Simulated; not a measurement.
# Phonon-limited resistivity of TaCr2 in the C11b ordering, part 2 of 4

Each step names its level of theory.

So far. Step 3 (Relaxation): The largest force is now 0.0016 eV/Å and the largest stress component 0.022 GPa. Step 4 (Relaxing tightly for phonons): The largest force is now 7.6e-4 eV/Å and the largest stress component 0.0049 GPa, small enough for phonons.

The structure was built from a prototype and need not be the compound's stable phase.

### Step 5. Phonons: q 2×2×2, k 6×6×6

Level of this step: DFT PBE, scalar-relativistic, plane waves, PAW.

Before any scattering is computed, the phonons show whether the structure is a minimum.

The input, input.yaml:

```yaml
crystal:
  lattice:
    - [3.008906086, 0.0, 0.0]
    - [0.0, 3.008906086, 0.0]
    - [1.504453043, 1.504453043, 4.5785955505]
  atoms:
    - { symbol: Ta, position: [0.0, 0.0, 0.0] }
    - { symbol: Cr, position: [0.6763970599, 0.6763970599, 0.6472058802] }
    - { symbol: Cr, position: [0.3236029401, 0.3236029401, 0.3527941198] }
kpoints:
  mp_grid: { grid: [6, 6, 6] }
hamiltonian:
  xc: pbe
scf:
  occupations: { method: methfessel_paxton, width: 0.2 }
output:
  eigenvalues: true
phonons:
  method: dfpt
  qmesh: [2, 2, 2]
  temperatures: { t_max: 1000, t_step: 50 }
  qpath:
    path:
      - [[0.0, 0.0, 0.0], [0.5, 0.5, 0.5], [0.5, 0.5, 0.75], [0.5, 0.0, 0.5], [0.0, 0.0, 0.0], [0.0, 0.0, 0.5], [0.44601629, 0.0, 0.72300815]]
      - [[0.55398371, 0.0, 0.27699185], [0.0, 0.0, 0.0]]
      - [[0.5, 0.5, 0.5], [0.55398371, 0.44601629, 0.5]]
      - [[0.44601629, 0.44601629, 0.94601629], [0.0, 0.0, 0.5]]
    npoints: 10
```

The run is started by

```
$ dft run input.yaml --threads 4 --pin off --max-ram 8192MiB --backend cpu --events-out ev --progress --plain --runs-dir out
```

Numbers of over 12 decimals in the logs are rounded to 6 here.

The log of the run:

```text
[...]
Crystal: 3 atoms, lattice volume = 41.452 Å³
Basis set: ecut = 420 eV, 787 PW (Γ), exchange–correlation on 72×72×72 points (8 copies of the dense FFT grid, shifted against one another)
Bands: 25, of which v1, the nominal top of the filled ones, is band 21 counted from 1 (20 counted from 0)
Symmetry: 16 space group operations
k-points: 30 of 216
[...]
SCF iter   1: F=—  HF=-16687.684026 eV  |F-HF|=—  |Δ(HF+E_count)|=         —  Δρ=8.24e-3  dr2=4.95e-2  ethr=1.77e-3  ⟨swp⟩=4.5  Hψ=5281  notcnv=0
automatic band count: the SCF goes on with 29 bands, as 25 were too few: they end inside the smearing window of the response
[...]
SCF iter   2: F=—  HF=-16687.683309 eV  |F-HF|=—  |Δ(HF+E_count)|=   7.17e-4  S|Δr|=    0.00e0  Δρ=4.00e-3  dr2=1.43e-2  ethr=1.21e-4  ⟨swp⟩=1.0  Hψ=1110  notcnv=0
[...]
SCF iter   9: F=-16687.682193 eV  HF=-16687.682193 eV  |F-HF|=7.28e-12  |Δ(HF+E_count)|=  3.27e-11  S|Δr|=    0.00e0  Δρ=1.91e-7  dr2=8.97e-12  ethr=1.00e-12  ⟨swp⟩=7.8  Hψ=4005  notcnv=0
SCF 1 converged in 9 iterations: F = -16687.682193 eV  dr2 = 8.97e-12
[...]
phonons: the bands overlap, so this run is a metal and interpolates without the dipole-dipole term. If the crystal is really an insulator or semiconductor, its LO-TO splitting is missing
NSCF: frozen V_eff on 30 k-points
[...]
DFPT response loops at q = (0, 0, 0) (fractional): preconditioner auto → Kerker (q_TF=auto, 2.723 Å⁻¹) (partly filled bands, converged f_vac=0.000); β = 1.00, the filter's whole step (`scf.mixing.beta` (0.50) is not read by the response loops under this deck's `scf.mixing.preconditioner`; to damp them name `kerker` or `kerker_dos`, under which they read `scf.mixing.beta`, and type it under 1.00, their step now; both keys bind the ground state too); Broyden in place of MSR1
[...]
SCF converged after 9 iterations
Stability not checked: this state was not tested for a lower state beside it, because cold or Methfessel-Paxton smearing, or corrected tetrahedra, fill the levels in a way that the test cannot read (fill_not_monotonic; see scf.lower_state_search)
Free energy (F): -16687.682193 eV
[...]
Internal energy: -16687.678225 eV  (E = F + TS)
E sigma→0 (E₀):  -16687.681201 eV
Entropy (-TS):   -0.003968 eV (-1.323 meV/atom)
Fermi energy:    18.856286 eV
[...]
--- Band table (eV; the first three rows and the last of 30) ---
  k-point 0: bands = [... 17 lower, 18.4351, 18.4806, 18.4806, 19.5732, 19.5732, 20.6003, 20.6870, 20.7232, ... 4 higher]
  k-point 1: bands = [... 17 lower, 18.4733, 18.4733, 18.4927, 19.2740, 19.2740, 20.4720, 20.4791, 20.6227, ... 4 higher]
  k-point 2: bands = [... 17 lower, 18.4754, 18.4754, 18.6275, 18.8602, 18.8602, 19.8693, 20.2272, 20.4762, ... 4 higher]
  k-point 29: bands = [... 17 lower, 17.2532, 17.3921, 18.7424, 19.7244, 20.1464, 20.3849, 20.4010, 20.4984, ... 4 higher]
--- Phonons (Γ-DFPT): 4 representative perturbations + reference (Σ response iterations 14) ---
  ASR residual: 2.892e-5 → 0.000e0 eV/Å²; symmetrization residual: 8.833e-7 eV/Å²
  ASR residual per site (eV/Å²): 2.89e-5 1.02e-5 1.02e-5
  Γ frequencies (cm⁻¹): 0.00 0.00 0.00 188.28 188.28 231.24 231.24 248.08 327.13
--- Phonons (arbitrary-q DFPT): 4 irreducible q on the 2×2×2 mesh ---
  q = [0.0000, 0.0000, 0.0000] (star 1, of the zone-centre solve; hermiticity 1.18e-7, symmetrization 2.59e-13): -0.00 0.00 0.00 188.28 188.28 231.24 231.24 248.08 327.13
  q = [0.0000, 0.0000, -0.5000] (star 1, 4 solved perturbations in 152 linear systems a pass and spin channel, the states on 46 of 216 k-point pairs; hermiticity 5.48e-7, symmetrization 1.05e-13): 77.68 77.68 139.38 139.38 162.79 230.94 258.15 258.15 338.86
  q = [0.0000, -0.5000, 0.0000] (star 4, 6 solved perturbations on 68 of 216 k-point pairs; hermiticity 1.52e-7, symmetrization 2.18e-14): 105.46 115.63 183.67 187.08 213.82 242.32 261.75 291.82 294.43
[...]
sum rule: each row above includes the acoustic sum rule's correction from the zone centre's row sums; it moved no ω² by more than (0.23 cm⁻¹)²
  mesh force constants: q→R imaginary residual 1.75e-17; ASR residual 2.892e-5 → 0.000e0 eV/Å²; symmetrization residual 7.105e-15 eV/Å²
  interpolated dispersion: 94 rows × 9 modes
  density of states and harmonic sums: on the 22×22×14 q-mesh, interpolated from the force constants of a 2×2×2 supercell (no non-analytic term)
  largest difference from the sums on the solved wave vectors: F 6.73e-2 eV, S 9.96e-5 and C_V 3.23e-5 eV/K
  zero-point energy: 0.116727 eV/cell   skipped modes (ω ≤ 0): 3   left out of the sums: 4.92e-5 of the cell's modes: C_V's classical limit lies that fraction below 3 k_B per atom; for a crystal, a wire or a layer, F and S can be off by more, and a phonons.interpolated_qmesh denser along its periods is the remedy for the sampling
```

Wall time 30 s (4 threads of Arm Neoverse V2, shared host); peak memory 0.61 GiB; 1.9 min of CPU time.

In the SCF lines HF is the Harris–Foulkes energy and dr2 the Hartree energy of the density residual, in eV; the loop may stop once dr2 is under the threshold and the program's other checks hold. Hψ counts applications of the Hamiltonian.

This step gave:

| Item | Value |
| --- | --- |
| zero point energy | 0.1167 eV/cell |
| share of imaginary modes in the plain interpolation between solved wavevectors | 0 |
| highest frequency, solved or plainly interpolated | 338.9 cm⁻¹ |
| Debye temperature (second moment) | 408 K |

Solved on the 2×2×2 mesh alone; all other wavevectors are interpolated. The phonon branches at the labelled points (cm⁻¹):

```tsv
point	branch 1	branch 2	branch 3	branch 4	branch 5	branch 6	branch 7	branch 8	branch 9
Γ	0	0	0	188	188	231	231	248	327
halfway	92	134	148	210	232	239	254	271	289
X	140	168	171	253	256	260	262	274	278
halfway	140	168	170	253	256	260	262	274	278
P	140	170	170	254	254	261	262	276	276
halfway	128	143	176	231	238	251	260	281	282
N	106	116	184	187	214	242	262	292	294
halfway	57	75	148	183	223	230	237	276	304
Γ	0	0	0	188	188	231	231	248	327
halfway	49	49	108	164	164	243	248	248	333
M	78	78	139	139	163	231	258	258	339
halfway	94	132	142	164	214	233	236	280	314
S	108	123	181	193	205	252	256	289	296
jump to S0	108	123	181	193	205	252	256	289	296
halfway	56	66	159	184	229	232	236	280	299
Γ	0	0	0	188	188	231	231	248	327
jump to X	140	168	171	253	256	260	262	274	278
halfway	139	168	171	253	256	260	263	273	278
R	139	167	171	253	254	258	264	272	278
jump to G	139	167	171	253	254	258	264	272	278
halfway	129	136	143	217	218	236	260	263	299
M	78	78	139	139	163	231	258	258	339
```

The phonon branches as a text plot (rows in cm⁻¹; labels by their first letter):

```
    332 |**                        ********           *        **
    318 |  *                     **        *        **        *
    304 |   **                  *           * * *  *        **
    289 |     *          *******            *******        *
    275 |     ***********       *          *       *   ****
    261 |   ** ****************  *      ***  *****  *  **********
    247 |************ ******** *  ******  ** ***  *  ******
    233 |********        *    ******** ******   *******   *******
    219 |    * *         ****** *              *** *        *
    205 |  ****           *      *           **     *        *
    191 |****              ***   ****      * ***** ****       *
    177 |         **********  ***    *    * * * ***    **     **
    162 |      ****** **       *      * ** * *         ****    **
    148 |     **        *       *      *  ***             ***   *
    134 |    **  *********             ***  ***    *   **********
    120 |    *  *        *****             *   *             *
    106 |   *  *           ****  *    *   * *****   *         *
     92 |   * *                *           *    **             *
     78 |  * *                ***       ***      **  *          *
     64 |  *                    * *  * *          *
     49 |   *                    *    *            *
     35 | **                     *** *              * *
     21 | *                       ***                *
      7 |*                         **                 *
         Γ         X P      N       Γ   M     S|S    Γ|R|G      M
```

Lowest modes at the softest wavevector of the mesh. Modes at q = (0.000, 0.000, 0.500), with each element's share of the kinetic energy:

```tsv
mode	frequency (cm⁻¹)	Ta %	Cr %
1	77.7	88	12
2	77.7	88	12
3	139.4	0	100
4	139.4	0	100
5	162.8	99	1
6	230.9	0	100
```

Displacements in mode 2 (77.7 cm⁻¹), the largest set to 1, in the home cell:
```
Ta1 -0.67  1.00  0.00
Cr2  0.33 -0.49  0.00
Cr3 -0.33  0.49  0.00
```

Displacements in mode 6 (230.9 cm⁻¹), the largest set to 1, in the home cell:
```
Ta1  0.00  0.00  0.00
Cr2  0.00  0.00 -1.00
Cr3  0.00  0.00 -1.00
```

Among the solved wavevectors the lowest mode, translations apart, is 77.7 cm⁻¹, so these are real on this k mesh.

### Step 6. Coupling and resistivity: q 2×2×2, k 6×6×6, scattering 8×8×8

The cheapest meshes give a first estimate and the cost of a run.

Changes to input.yaml since step 5:

```diff
@@ -28 +28,5 @@
     npoints: 10
+  electrical_resistivity:
+    mesh: [8, 8, 8]
+    temperatures: [20.0, 50.0, 77.0, 100.0, 150.0, 200.0, 300.0, 400.0, 600.0, 800.0]
+  electron_occupations: "off"
```

The log of the run:

```text
[...]
Crystal: 3 atoms, lattice volume = 41.452 Å³
Basis set: ecut = 420 eV, 787 PW (Γ), exchange–correlation on 72×72×72 points (8 copies of the dense FFT grid, shifted against one another)
Bands: 25, of which v1, the nominal top of the filled ones, is band 21 counted from 1 (20 counted from 0)
Symmetry: 16 space group operations
k-points: 30 of 216
[...]
SCF iter   1: F=—  HF=-16687.684026 eV  |F-HF|=—  |Δ(HF+E_count)|=         —  Δρ=8.24e-3  dr2=4.95e-2  ethr=1.77e-3  ⟨swp⟩=4.5  Hψ=5281  notcnv=0
[...]
SCF iter   9: F=-16687.682193 eV  HF=-16687.682193 eV  |F-HF|=7.28e-12  |Δ(HF+E_count)|=  3.27e-11  S|Δr|=    0.00e0  Δρ=1.91e-7  dr2=8.97e-12  ethr=1.00e-12  ⟨swp⟩=7.8  Hψ=4005  notcnv=0
SCF 1 converged in 9 iterations: F = -16687.682193 eV  dr2 = 8.97e-12
[...]
Bands: 29, of which v1, the nominal top of the filled ones, is band 21 counted from 1 (20 counted from 0)
SCF iter   1: F=—  HF=-16687.684026 eV  |F-HF|=—  |Δ(HF+E_count)|=         —  Δρ=8.24e-3  dr2=4.95e-2  ethr=1.77e-3  ⟨swp⟩=4.5  Hψ=2868  notcnv=0
[...]
SCF iter   9: F=-16687.682193 eV  HF=-16687.682193 eV  |F-HF|=1.09e-11  |Δ(HF+E_count)|=  3.27e-11  S|Δr|=    0.00e0  Δρ=1.91e-7  dr2=9.08e-12  ethr=1.00e-12  ⟨swp⟩=2.0  Hψ=2020  notcnv=0
SCF 2 converged in 9 iterations: F = -16687.682193 eV  dr2 = 9.08e-12
[...]
SCF converged after 9 iterations
[...]
Free energy (F): -16687.682193 eV
[...]
Internal energy: -16687.678225 eV  (E = F + TS)
E sigma→0 (E₀):  -16687.681201 eV
Entropy (-TS):   -0.003968 eV (-1.323 meV/atom)
Fermi energy:    18.856286 eV
[...]
--- Band table (eV; the first three rows and the last of 30) ---
  k-point 0: bands = [... 17 lower, 18.4351, 18.4806, 18.4806, 19.5732, 19.5732, 20.6003, 20.6870, 20.7232, ... 4 higher]
  k-point 1: bands = [... 17 lower, 18.4733, 18.4733, 18.4927, 19.2740, 19.2740, 20.4720, 20.4791, 20.6227, ... 4 higher]
  k-point 2: bands = [... 17 lower, 18.4754, 18.4754, 18.6275, 18.8602, 18.8602, 19.8693, 20.2272, 20.4762, ... 4 higher]
  k-point 29: bands = [... 17 lower, 17.2532, 17.3921, 18.7424, 19.7244, 20.1464, 20.3849, 20.4010, 20.4984, ... 4 higher]
[...]
ASR residual: 2.667e-5 → 0.000e0 eV/Å²; symmetrization residual: 1.468e-8 eV/Å²
  ASR residual per site (eV/Å²): 2.67e-5 1.25e-5 1.25e-5
  Γ frequencies (cm⁻¹): 0.00 0.00 0.00 188.28 188.28 231.24 231.24 248.08 327.13
--- Phonons (arbitrary-q DFPT): 4 irreducible q on the 2×2×2 mesh ---
[...]
interpolated dispersion: 94 rows × 9 modes
[...]
--- Electrical resistivity: potentials and phonons of a 2×2×2 supercell ---
  scattering by harmonic phonons alone, with no dipole-dipole term; scattering by other electrons, impurities, surfaces and spin disorder is left out, and so is spin–orbit coupling
  the resistivity is that of a variational response, whose dependence on the energy is improved iteratively
  at the Fermi level of each mesh (of a tensor a third of its trace):
           mesh   spin    states/(eV spin)  plasma energy (eV)         λ      λ_tr    ħω_log (meV)
          8×8×8                     0.8474              5.5820    0.2438    0.2438          21.566
          4×4×4                     0.7213              3.7582    0.1993    0.1984          22.950
  resistivity on the deck's mesh, µΩ·cm:
     T (K)       trace/3  mesh converged            xx            yy            zz    lowest order   relaxation time
     20.00     7.8914e-3              no     7.1963e-3     7.1962e-3     9.2816e-3       1.9773e-2         1.0333e-2
     50.00     2.4579e-1              no     2.3370e-1     2.3370e-1     2.6997e-1       3.4478e-1         2.6190e-1
     77.00     8.1911e-1              no     7.8188e-1     7.8188e-1     8.9356e-1        1.0103e0         8.5210e-1
    100.00      1.5167e0              no      1.4469e0      1.4469e0      1.6564e0        1.7543e0          1.5716e0
    150.00      3.2939e0              no      3.1349e0      3.1349e0      3.6118e0        3.5492e0          3.4083e0
    200.00      5.1040e0              no      4.8504e0      4.8504e0      5.6112e0        5.3627e0          5.2791e0
    300.00      8.5918e0              no      8.1529e0      8.1529e0      9.4695e0        8.9038e0          8.8805e0
    400.00      1.1980e1              no      1.1358e1      1.1358e1      1.3225e1        1.2375e1          1.2377e1
    600.00      1.8694e1              no      1.7698e1      1.7698e1      2.0686e1        1.9296e1          1.9299e1
    800.00      2.5522e1              no      2.4134e1      2.4134e1      2.8298e1        2.6406e1          2.6336e1
  mean free path at 20 K (of a tensor a third of its trace): 26034 nm by what each carries, 11642 by the Fermi surface alone
  Hall coefficient in a weak field at 20 K (a third of the trace): -2.755e-11 m³/C (how far it moves between the two finest meshes is not known); by each state's relaxation time: -8.176e-11 m³/C; by a constant relaxation time: 1.623e-10 m³/C
[...]
the resistivity times a path that all electrons share, by the Fermi surface of the deck's mesh alone (a third of the trace): 9.113e-16 Ω·m²
  not converged in the mesh (λ; λ_tr; the resistivity at 20 K by 3.16 %; the resistivity at 50 K by 50.09 %; the resistivity at 77 K by 80.89 %; the resistivity at 100 K by 95.84 %; the resistivity at 150 K by 111.04 %; the resistivity at 200 K by 117.45 %; the resistivity at 300 K by 124.34 %; the resistivity at 400 K by 129.08 %; the resistivity at 600 K by 135.06 %; the resistivity at 800 K by 141.33 %): between n [...]
  vibrations of 8 cells: unjudged by the run; compare a larger repeat
  the changes of the potential over all sites missed a rigid shift's by 0.00 % (the site terms' by 0.02 %)
  between the force constants' wavevectors the phonons are obtained by Fourier interpolation alone: phonons.electron_occupations is off
```

Run time: 69 s. Hardware: 4 threads; peak memory 0.7 GiB.

Numbers from this step:

```
resistivity at 300 K                 : 8.592 μΩ cm, mean of the axes
coupling constant λ                  : 0.2438
density of states at the Fermi level : 0.8474 states/eV a spin and cell
log mean phonon energy ħω_log        : 21.57 meV
transport coupling constant λ_tr     : 0.2485, 0.2485, 0.2344 (xx, yy, zz)
Drude plasma energy                  : 5.77, 5.77, 5.185 eV (xx, yy, zz)
resistivity times mean free path     : 8.763, 8.763, 9.813 × 10⁻¹⁶ Ω m² (xx, yy, zz)
second-moment phonon energy ħω₂      : 25.8 meV, from the broadened α²F curve
```

The Eliashberg function α²F has structure finer than the step of the table below, so its rows give means over 1 meV, whole bins alone (the curve runs from 0.164 to 41.8 meV). Peaks (meV: height): α²F 21.2: 0.121, 31.0: 0.258, 32.3: 0.519, 34.3: 0.238; α²F tr 21.2: 0.112, 31.0: 0.266, 32.3: 0.436, 34.3: 0.239.

The Eliashberg function α²F by phonon energy; means over each step:

```tsv
phonon energy (meV)	α²F	α²F tr
1	1.9e-5	1.1e-6
2	2.5e-4	1.6e-4
3	0.00120	7.3e-4
4	0.00285	0.00179
5	0.00451	0.00329
6	0.00629	0.00560
7	0.00841	0.00893
8	0.0114	0.0131
9	0.0162	0.0187
10	0.0242	0.0266
11	0.0325	0.0354
12	0.0415	0.0449
13	0.0588	0.0612
14	0.0670	0.0686
15	0.0627	0.0646
16	0.0597	0.0623
17	0.0605	0.0616
18	0.0411	0.0424
19	0.0364	0.0383
20	0.0483	0.0465
21	0.0881	0.0827
22	0.0756	0.0617
23	0.0660	0.0575
24	0.0613	0.0603
25	0.0455	0.0481
26	0.0506	0.0516
27	0.0946	0.0923
28	0.105	0.117
29	0.210	0.223
30	0.237	0.233
31	0.233	0.238
32	0.291	0.282
33	0.0985	0.0931
34	0.162	0.177
35	0.166	0.167
36	0.127	0.120
37	0.0787	0.0789
38	0.0486	0.0473
39	0.0432	0.0365
40	0.0477	0.0333
41	0.0219	0.0165
```

Resistivity, by row:

```tsv
T (K)	ρ_xx (μΩ cm)	ρ_yy	ρ_zz	ρ by Ziman's lowest order, mean	ρ by relaxation times, mean	within 2 % of the coarser mesh
20	0.007196	0.007196	0.009282	0.01977	0.01033	no
50	0.2337	0.2337	0.27	0.3448	0.2619	no
77	0.7819	0.7819	0.8936	1.01	0.8521	no
100	1.447	1.447	1.656	1.754	1.572	no
150	3.135	3.135	3.612	3.549	3.408	no
200	4.85	4.85	5.611	5.363	5.279	no
300	8.153	8.153	9.47	8.904	8.881	no
400	11.36	11.36	13.22	12.37	12.38	no
600	17.7	17.7	20.69	19.3	19.3	no
800	24.13	24.13	28.3	26.41	26.34	no
```

By its own test the run is not converged in the mesh. λ = 0.244 and 8.59 μΩ cm at 300 K. The run's own test puts 124 % between its two finest meshes on the component of the resistivity at 300 K that moves most, so it is not converged. By the run's own test λ moves by 18 % between its two finest scattering meshes.

[end of part 2 of 4]

[Logs are printed without paths, hosts, clocks, repeated set-up lines and the standing remarks that a program may print on its own settings, such as how far it seeks lower states.]

[Hosts, paths, dates, database ids (printed as entryN), source tags and the programs' standing remarks are cut or masked in the printed files.]
